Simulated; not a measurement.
# Glassy 56P2O5-28Na2O-16Al2O3 (mol %) (139 atoms): a short ab initio trajectory, part 2 of 2

Wanted: a short trajectory of glassy 56P2O5-28Na2O-16Al2O3 (mol %) (139 atoms) with its pair distributions.

Kohn-Sham DFT, r2SCAN, PAW (set soft_2), plane waves.

The cell: 28 P, 14 Na, 8 Al and 89 O. The quench rate of 200 K/ps is many orders above laboratory rates. The starting topology of bonds comes from the classical model. The Brillouin zone is sampled at Γ only, in a cell whose shortest periodic width is 12 Å.

So far, density (g/cm³): step 4 (local order late in the run) 2.50.

## Step 5: Single point at the last frame (continued)

States in the cell by windows of 1 eV, zero at the Fermi level; the larger projections on atomic orbitals stand beside the total:

```tsv
from (eV)	to (eV)	total	O p	P p	O s
-10	-9	28.6	20.0	3.7	2.0
-9	-8	34.7	24.6	4.2	3.0
-8	-7	35.2	26.5	3.9	3.1
-7	-6	67.8	56.0	4.6	3.9
-6	-5	71.0	62.2	3.1	2.6
-5	-4	81.8	74.6	2.6	1.7
-4	-3	89.6	84.6	1.7	0.8
-3	-2	51.3	48.9	0.9	0.3
-2	-1	15.3	14.8	0.1	0.0
-1	0	5.2	5.0	0.0	0.0
0	1	0.8	0.8	0.0	0.0
1	2	0.0	0.0	0.0	0.0
2	3	2.0	0.1	0.1	0.5
3	4	8.4	0.9	0.9	1.3
4	5	17.9	2.1	2.7	2.4
```

With fixed occupations the program's Fermi level is the highest filled level; weight inside the gap is the broadening of levels at its edges.

Between -26 and -10 eV lie 315 more states.

The levels nearest the highest filled one (over half full), pooled over k-points and spins:

```tsv
level less the highest filled one (eV)	occupation
-1.63	2
-1.57	2
-1.33	2
-0.755	2
-0.609	2
0	2
2.51	0
3.24	0
3.65	0
3.72	0
3.83	0
4.08	0
```

Electrostatic potential energy in the bc plane at fractional x = 0.381, with atoms of P and Na and Al and O within 0.2 Å of it. With pseudopotentials it is smooth inside the atoms' cores, unlike the true potential.

Ten even steps from '0' (-53 eV) to '9' (10 eV), each cell a mean:
```
99999986799999998666677444312433699
99999987789999999888899985000278999
99998875578889999999999987312589999
99865776675347888999999999878899999
89977888884236778999999999999999877
89999999998788888899999999999999865
89999999999999997789999999999999888
99999999999999999999999999999999999
99999999999999999999998899999999999
99988889999999999998765689999999999
98731489999988898667400158999999999
98610278998764464114300058999867999
99876789998510035346754346898878999
99999999998620047899987213776678999
99864799999864468999998646866667899
88621489999961138999888899876677788
32344799999873258997314789988886457
00048999998754689987102789999998675
21258999987200268998767899999999986
77789999987200143479999999999999998
99999999998644641269999999999999999
99999999999988886577889999999999999
99999999999999998666677657999977999
99999986799999997678665113778522599
```
Columns run along b (12.3 Å; values clipped at the 3rd and 97th percentile), rows up along c (12.3 Å). Atoms in or near the plane, at fractional coordinates: P at (0.63, 0.53), P at (0.36, 0.20), P at (0.38, 0.46), P at (0.78, 0.93), Na at (0.60, 0.28), Na at (0.12, 0.53), Al at (0.54, 0.01), O at (0.88, 0.00), O at (0.40, 0.33), O at (0.51, 0.51), O at (0.12, 0.35), O at (0.47, 0.14), O at (0.68, 0.01).

Valence density in the bc plane at fractional x = 0.381, with atoms of P and Na and Al and O within 0.2 Å of it. It is the smooth field of the valence electrons, not physical close to the nuclei.

Ten steps, logarithmic in the rise over the least value, from '0' (0 e/Å³) to '9' (14 e/Å³), each cell a mean:
```
00000245531000012211124665434577521
00011233321100122221112233312443210
01233333333332112210000012333221000
01355432346764221100000001222210000
11344321246774322110000000111100133
31111100123442233331000000000000255
10000000000111134542000000000001133
00000000000000123321001111000001110
00000000000000001110113332000000000
00112100000000001111234432100011000
01478620012222124554322332001333210
01589730123443346776422332112454310
00145310023442245665334665312343210
00122210012333333322124787421222100
01356531001245542100013565321011110
23578641000257864100232222110124432
33566521000247763103797300001135654
31333210001234431114898400000124544
33321000012322333212454100000011223
33211000013322456642000000000000011
11110000012223467752100000000000001
00000000000111245542101121000111100
00000122210000012211124564212355310
00000245531000001100136786433578631
```
Columns run along b (12.3 Å), rows up along c (12.3 Å). Atoms in or near the plane, at fractional coordinates: P at (0.63, 0.53), P at (0.36, 0.20), P at (0.38, 0.46), P at (0.78, 0.93), Na at (0.60, 0.28), Na at (0.12, 0.53), Al at (0.54, 0.01), O at (0.88, 0.00), O at (0.40, 0.33), O at (0.51, 0.51), O at (0.12, 0.35), O at (0.47, 0.14), O at (0.68, 0.01).

Mean Löwdin charges: Al +1.42, Na +0.81, O -0.83, P +2.25 e (they miss 1.4 % of the electrons, so they add up to more than the cell's charge).

A closer look about O102, which has 3 bonded neighbours where the commonest count for O is 2: 10 atoms, nearest first, numbered in the order of the input, with positions taken from that point.

```tsv
atom	x	y	z	distance (Å)	bonds	Löwdin charge (e)	Fx	Fy	Fz (eV/Å)
O102	0.00	0.00	0.00	0.00	3	-0.88	-1.06	-0.14	0.14
P22	1.25	0.81	0.68	1.64	4	2.15	1.72	1.15	-0.30
Al44	-1.64	-0.50	-0.20	1.73	4	1.45	-0.07	-0.26	-0.95
Na37	1.35	-0.78	-1.92	2.48	5	0.83	0.24	0.19	0.20
O59	2.20	1.09	-0.54	2.51	4	-1.00	-0.43	-0.01	-0.36
O115	2.00	-0.13	1.59	2.56	2	-0.96	-0.52	-0.19	0.44
O107	0.87	2.16	1.28	2.66	2	-0.95	-0.25	-0.90	-0.28
O123	-1.71	-2.16	-1.07	2.96	2	-0.77	-0.51	1.92	1.46
O83	-2.61	0.34	-1.45	3.00	2	-0.80	0.71	0.16	-0.33
O99	-2.67	-0.76	1.25	3.05	2	-0.78	0.06	0.34	-0.65
```

The column of bonds counts only the pairs O-P within 2.11 Å, O-Na within 2.77 Å, O-Al within 2.19 Å; other neighbours, such as metal atoms beside each other in a compound, aren't counted, and periodic images can show an atom twice.

## Step 6: Outcome

- mean temperature, second half: 448.3 K
- temperature swing, second half: 29.48 K
- free energy per atom: -698.6840 eV/atom
- pressure: -2.154 GPa
- r.m.s. force component: 1.098 eV/Å
- gap (highest filled to lowest empty level): 2.51 eV
- wall time of the 3 DFT runs: 35 min

What this shows: Over the second half of 44 fs the temperature averages 448 K, rising from about 421 to 484 K (means over the first and last quarter of that half). The count of bonds goes from 203 in the first frame to 203 in the last, by one set of cutoffs: 4 pairs passed out of them and 4 came within. The run spans 0.04 ps, too short for its means to be equilibrium values. With the cutoffs above, 75 % of Al atoms have 4, 36 % of Na atoms have 5, 65 % of O atoms have 2 and all P atoms have 4 bonded neighbours. 64 % of the oxygens bridge two formers (P and Al) and 36 % are non-bridging. Between filled and empty levels lie 2.51 eV (at Γ alone); a semilocal functional tends to put such gaps too low. In a disordered cell it changes from sample to sample, and tail or defect levels can set it.

What to keep in mind: The starting topology of bonds comes from the classical model; in DFT 4 of its 203 bonded pairs passed out of the cutoffs and 4 came within them. The pressure of -2.2 GPa is that of one thermal frame at a volume set beforehand, without the kinetic term.

Wall times in the study that this comes from, which may hold more runs than are used here (r2SCAN, Na14Al8P28O89, 139 atoms, k-mesh 1×1×1, cutoff 500 eV), all on 4 threads of Arm Neoverse V2, shared host:

| run | wall time |
| --- | --- |
| SCF | 65 s |
| dynamics of 44 steps | 32 min |
| SCF and DOS | 1.7 min |

[Logs are printed without paths, hosts, clocks, repeated set-up lines and the standing remarks that a program may print on its own settings, such as how far it seeks lower states.]

[Hosts, paths, dates, database ids (printed as entryN), source tags and the programs' standing remarks are cut or masked in the printed files.]
